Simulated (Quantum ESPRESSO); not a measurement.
# Carriers in Cd3HgTe4 (ordered alloy, x = 0.75, cubic ordering, run in its primitive cell, cell built by hand), part 4 of 7

Wanted: the gap, valleys, effective masses and constant-relaxation-time transport of Cd3HgTe4 (ordered alloy, x = 0.75, cubic ordering, run in its primitive cell, cell built by hand).

Quantum ESPRESSO 7.5; DFT PBEsol, scalar-relativistic, plane waves, GBRV ultrasoft pseudopotentials.

So far, gap on the ground-state mesh (eV): step 2 (a first look on a coarse mesh) 0.254; step 3 (relaxing the structure) 0.224. The relaxed cell has a = 6.502 Å (conventional setting).

The structure was built from a prototype and need not be the compound's stable phase.

### Step 5. Bands over the whole zone

Transport needs the bands over the whole zone. They are solved at fixed density on 8×8×8 points, with empty bands.

Contents of nscf.in:

```
&CONTROL
  verbosity = 'high'
  calculation = 'nscf'
  prefix      = 'x'
  outdir      = './tmp'
  pseudo_dir  = './pseudo'
/
&SYSTEM
  nbnd = 50
  ibrav       = 0
  nat         = 8
  ntyp        = 3
  ecutwfc     = 40.0
  ecutrho     = 240.0
  occupations = 'smearing'
  smearing    = 'gaussian'
  degauss     = 0.002
/
&ELECTRONS
  diago_full_acc = .true.
  diago_thr_init = 1.0d-9
  conv_thr         = 1.0d-12
  mixing_beta      = 0.7
  electron_maxstep = 100
/
ATOMIC_SPECIES
 Cd    112.4140  Cd.upf
 Hg    200.5920  Hg.upf
 Te    127.6000  Te.upf
CELL_PARAMETERS angstrom
     6.501914432    0.000000000    0.000000000
     0.000000000    6.501914432    0.000000000
     0.000000000    0.000000000    6.501914432
ATOMIC_POSITIONS crystal
 Cd     0.000000000   0.000000000   0.500000000
 Cd     0.000000000   0.500000000   0.000000000
 Cd     0.500000000   0.000000000   0.000000000
 Hg     0.500000000   0.500000000   0.500000000
 Te     0.249214628   0.249214628   0.750785372
 Te     0.249214628   0.750785372   0.249214628
 Te     0.750785372   0.249214628   0.249214628
 Te     0.750785372   0.750785372   0.750785372
K_POINTS automatic
 8 8 8 0 0 0
```

Launch:

```bash
$ OMP_NUM_THREADS=1 mpirun -n 4 pw.x -nk 4 -in nscf.in > nscf.out
```

Log:

```text
[banner, memory and clock lines left out]
Program PWSCF v.7.5

     Atomic positions and unit cell read from directory:
     ./tmp/x.save/

     Message from routine setup:
     using ibrav=0 with symmetry is DISCOURAGED, use correct ibrav instead

     G-vector sticks info

     bravais-lattice index     =            0
     lattice parameter (alat)  =      12.2868  a.u.
     unit-cell volume          =    1854.8994 (a.u.)^3
     number of atoms/cell      =            8
     number of atomic types    =            3
     number of electrons       =        72.00
     number of Kohn-Sham states=           50
     kinetic-energy cutoff     =      40.0000  Ry
     charge density cutoff     =     240.0000  Ry
     Exchange-correlation= SLA  PW   PSX  PSC
                           (   1   4  10   8   0   0   0)

     celldm(1)=  12.286838  celldm(2)=   0.000000  celldm(3)=   0.000000
     celldm(4)=   0.000000  celldm(5)=   0.000000  celldm(6)=   0.000000

     crystal axes: (cart. coord. in units of alat)
               a(1) = (   1.000000   0.000000   0.000000 )
               a(2) = (   0.000000   1.000000   0.000000 )
               a(3) = (   0.000000   0.000000   1.000000 )

     reciprocal axes: (cart. coord. in units 2 pi/alat)
               b(1) = (  1.000000  0.000000  0.000000 )
               b(2) = (  0.000000  1.000000  0.000000 )
               b(3) = (  0.000000  0.000000  1.000000 )

     PseudoPot. # 1 for Cd read from file:
     ./pseudo/Cd.upf
     Pseudo is Ultrasoft + core correction, Zval = 12.0
     Using radial grid of  889 points,  6 beta functions with:
                l(1) =   0
                l(2) =   0
                l(3) =   1
                l(4) =   1
                l(5) =   2
                l(6) =   2
     Q(r) pseudized with  6 coefficients,  rinner =    1.000   1.000   1.000
                                                       1.000   1.000

     PseudoPot. # 2 for Hg read from file:
     ./pseudo/Hg.upf
     Pseudo is Ultrasoft + core correction, Zval = 12.0
     Using radial grid of  985 points,  6 beta functions with:
                l(1) =   0
                l(2) =   0
                l(3) =   1
                l(4) =   1
                l(5) =   2
                l(6) =   2
     Q(r) pseudized with  8 coefficients,  rinner =    2.000   2.000   2.000
                                                       2.000   2.000

     PseudoPot. # 3 for Te read from file:
     ./pseudo/Te.upf
     Pseudo is Ultrasoft + core correction, Zval =  6.0
     Using radial grid of  891 points,  5 beta functions with:
                l(1) =   0
                l(2) =   0
                l(3) =   1
                l(4) =   1
                l(5) =   2
     Q(r) pseudized with  6 coefficients,  rinner =    1.800   1.800   1.800
                                                       1.800   1.800

     atomic species   valence    mass     pseudopotential
     Cd               12.00   112.41400     Cd( 1.00)
     Hg               12.00   200.59200     Hg( 1.00)
     Te                6.00   127.60000     Te( 1.00)

     24 Sym. Ops. (no inversion) found

   Cartesian axes

     site n.     atom                  positions (alat units)
         1        Cd     tau(   1) = (   0.0000000   0.0000000   0.5000000  )
         2        Cd     tau(   2) = (   0.0000000   0.5000000   0.0000000  )
         3        Cd     tau(   3) = (   0.5000000   0.0000000   0.0000000  )
         4        Hg     tau(   4) = (   0.5000000   0.5000000   0.5000000  )
         5        Te     tau(   5) = (   0.2492146   0.2492146   0.7507854  )
         6        Te     tau(   6) = (   0.2492146   0.7507854   0.2492146  )
         7        Te     tau(   7) = (   0.7507854   0.2492146   0.2492146  )
         8        Te     tau(   8) = (   0.7507854   0.7507854   0.7507854  )

   Crystallographic axes

     site n.     atom                  positions (cryst. coord.)
         1        Cd     tau(   1) = (  0.0000000  0.0000000  0.5000000  )
         2        Cd     tau(   2) = (  0.0000000  0.5000000  0.0000000  )
         3        Cd     tau(   3) = (  0.5000000  0.0000000  0.0000000  )
         4        Hg     tau(   4) = (  0.5000000  0.5000000  0.5000000  )
         5        Te     tau(   5) = (  0.2492146  0.2492146  0.7507854  )
         6        Te     tau(   6) = (  0.2492146  0.7507854  0.2492146  )
         7        Te     tau(   7) = (  0.7507854  0.2492146  0.2492146  )
         8        Te     tau(   8) = (  0.7507854  0.7507854  0.7507854  )

     number of k points=    35  Gaussian smearing, width (Ry)=  0.0020
                       cart. coord. in units 2pi/alat
        k(    1) = (   0.0000000   0.0000000   0.0000000), wk =   0.0039062
        k(    2) = (   0.0000000   0.0000000   0.1250000), wk =   0.0234375
        k(    3) = (   0.0000000   0.0000000   0.2500000), wk =   0.0234375
        k(    4) = (   0.0000000   0.0000000   0.3750000), wk =   0.0234375
        k(    5) = (   0.0000000   0.0000000  -0.5000000), wk =   0.0117188
        k(    6) = (   0.0000000   0.1250000   0.1250000), wk =   0.0468750
        [...]

                       cryst. coord.
        k(    1) = (   0.0000000   0.0000000   0.0000000), wk =   0.0039062
        k(    2) = (   0.0000000   0.0000000   0.1250000), wk =   0.0234375
        k(    3) = (   0.0000000   0.0000000   0.2500000), wk =   0.0234375
        k(    4) = (   0.0000000   0.0000000   0.3750000), wk =   0.0234375
        k(    5) = (   0.0000000   0.0000000  -0.5000000), wk =   0.0117188
        k(    6) = (   0.0000000   0.1250000   0.1250000), wk =   0.0468750
        [...]

     Dense  grid:   116489 G-vectors     FFT dimensions: (  64,  64,  64)

     Smooth grid:    63317 G-vectors     FFT dimensions: (  50,  50,  50)

     Dynamical RAM for                 wfc:       6.05 MB

     Dynamical RAM for     wfc (w. buffer):       6.05 MB

     Dynamical RAM for           str. fact:       5.33 MB

     Dynamical RAM for           local pot:       0.00 MB

     Dynamical RAM for          nlocal pot:      14.99 MB

     Dynamical RAM for                qrad:       3.73 MB

     Dynamical RAM for          rho,v,vnew:      11.33 MB

     Dynamical RAM for           G-vectors:       7.15 MB

     Dynamical RAM for          h,s,v(r/c):       0.46 MB

     Dynamical RAM for          <psi|beta>:       0.09 MB

     Dynamical RAM for                 psi:      12.09 MB

     Dynamical RAM for                hpsi:      12.09 MB

     Dynamical RAM for                spsi:      12.09 MB

     Dynamical RAM for      wfcinit/wfcrot:      12.15 MB

     Dynamical RAM for           addusdens:      85.76 MB

     The potential is recalculated from file :
     ./tmp/x.save/charge-density

     negative rho (up, down):  5.970E-02 0.000E+00
     Starting wfcs are   52 randomized atomic wfcs

     Band Structure Calculation
     Davidson diagonalization with overlap

     Computing kpt #:     1  of     9 on this pool

     Computing kpt #:     2  of     9 on this pool

     Computing kpt #:     3  of     9 on this pool

     Computing kpt #:     4  of     9 on this pool

     Computing kpt #:     5  of     9 on this pool

     Computing kpt #:     6  of     9 on this pool

     Computing kpt #:     7  of     9 on this pool

     Computing kpt #:     8  of     9 on this pool

     Computing kpt #:     9  of     9 on this pool

     ethr =  1.00E-09,  avg # of iterations = 63.8

     End of band structure calculation

          k = 0.0000 0.0000 0.0000 (  7881 PWs)   bands (ev):

    -6.2451  -5.6580  -5.6580  -5.6580  -3.1313  -3.1313  -3.1313  -3.0280
    -3.0124  -3.0124  -3.0124  -2.9771  -2.9771  -2.9004  -2.9004  -2.8771
    -2.6543  -2.6543  -2.6543  -1.3592  -1.3592  -1.3253  -1.3253  -1.3253
     0.0762   0.7569   0.7569   3.1410   3.1410   3.1410   3.1949   3.1949
     3.1949   5.1228   5.1228   5.1228   5.3469   7.1245   7.5972   7.5972
     7.5972   7.7109   7.7109   9.5496   9.5496   9.5496  12.3195  13.4891
    13.6895  13.6895

          k = 0.0000 0.0000 0.1250 (  7961 PWs)   bands (ev):

    -6.2234  -5.6800  -5.6582  -5.6582  -3.1284  -3.1284  -3.1248  -3.0225
    -3.0194  -3.0194  -3.0162  -2.9769  -2.9699  -2.9039  -2.9003  -2.8795
    -2.6849  -2.6504  -2.6504  -1.3864  -1.3564  -1.3320  -1.3197  -1.3197
     0.1313   0.7625   0.8595   3.0846   3.1047   3.1047   3.1198   3.2296
     3.2296   4.4539   5.0133   5.0133   6.0174   7.2434   7.6276   7.7845
     7.7845   7.8395   7.8743   9.3437   9.7067   9.7067  12.6156  13.1520
    13.2630  13.3514

          k = 0.0000 0.0000 0.2500 (  7945 PWs)   bands (ev):

    -6.1614  -5.7427  -5.6587  -5.6587  -3.1201  -3.1201  -3.1042  -3.0367
    -3.0367  -3.0223  -3.0078  -2.9769  -2.9543  -2.9136  -2.9002  -2.8864
    -2.7624  -2.6416  -2.6416  -1.4492  -1.3495  -1.3334  -1.3059  -1.3059
     0.2271   0.7769   1.1748   2.9494   2.9550   2.9781   2.9781   3.3890
[...]
12.4567  12.4975

          k = 0.0000 0.0000 0.3750 (  7928 PWs)   bands (ev):

[...]
3.6455   3.6455   4.3664   4.3664   7.2613   7.6952   8.1059   8.4784
     8.6731   8.8655   9.0539   9.0539  10.7368  10.7368  11.3180  11.3180
    11.6110  11.7199

     [... levels at further points cut ...]
          k =-0.5000-0.5000-0.5000 (  8024 PWs)   bands (ev):

    -5.8457  -5.7840  -5.7840  -5.7840  -3.1150  -3.1150  -3.1150  -3.0905
    -3.0905  -2.9497  -2.9497  -2.9497  -2.9026  -2.9026  -2.9026  -2.7786
    -2.7786  -2.7786  -2.6009  -1.3372  -1.3372  -1.3372  -1.3088  -1.3088
     0.0059   0.5796   0.5796   0.5796   4.2273   4.2273   4.2273   4.2632
     4.2632   4.3950   4.3950   4.3950   5.9436   6.7476   6.7476   6.7476
    10.1250  10.1250  10.1250  10.2024  10.2024  10.2024  10.2909  10.2909
    11.9905  12.0736

     the Fermi energy is     5.2421 ev
     (compare with:     5.2357 eV, computed in scf)

     XML data file, pseudopotentials, collected wavefunctions
```

It took 36 s on 4 MPI ranks of AMD EPYC 9R45, shared host; peak memory 0.17 GiB.

This step gave:

| Item | Value |
| --- | --- |
| gap on the band mesh | 0.2241 eV |

(Continued in part 5 of 7.)

[Launcher and loader lines and one remark on files are left out of these logs.]

[Logs are printed without paths, hosts, clocks, repeated set-up lines and the standing remarks that a program may print on its own settings, such as how far it seeks lower states.]

[Hosts, paths, dates, database ids (printed as entryN), source tags and the programs' standing remarks are cut or masked in the printed files.]
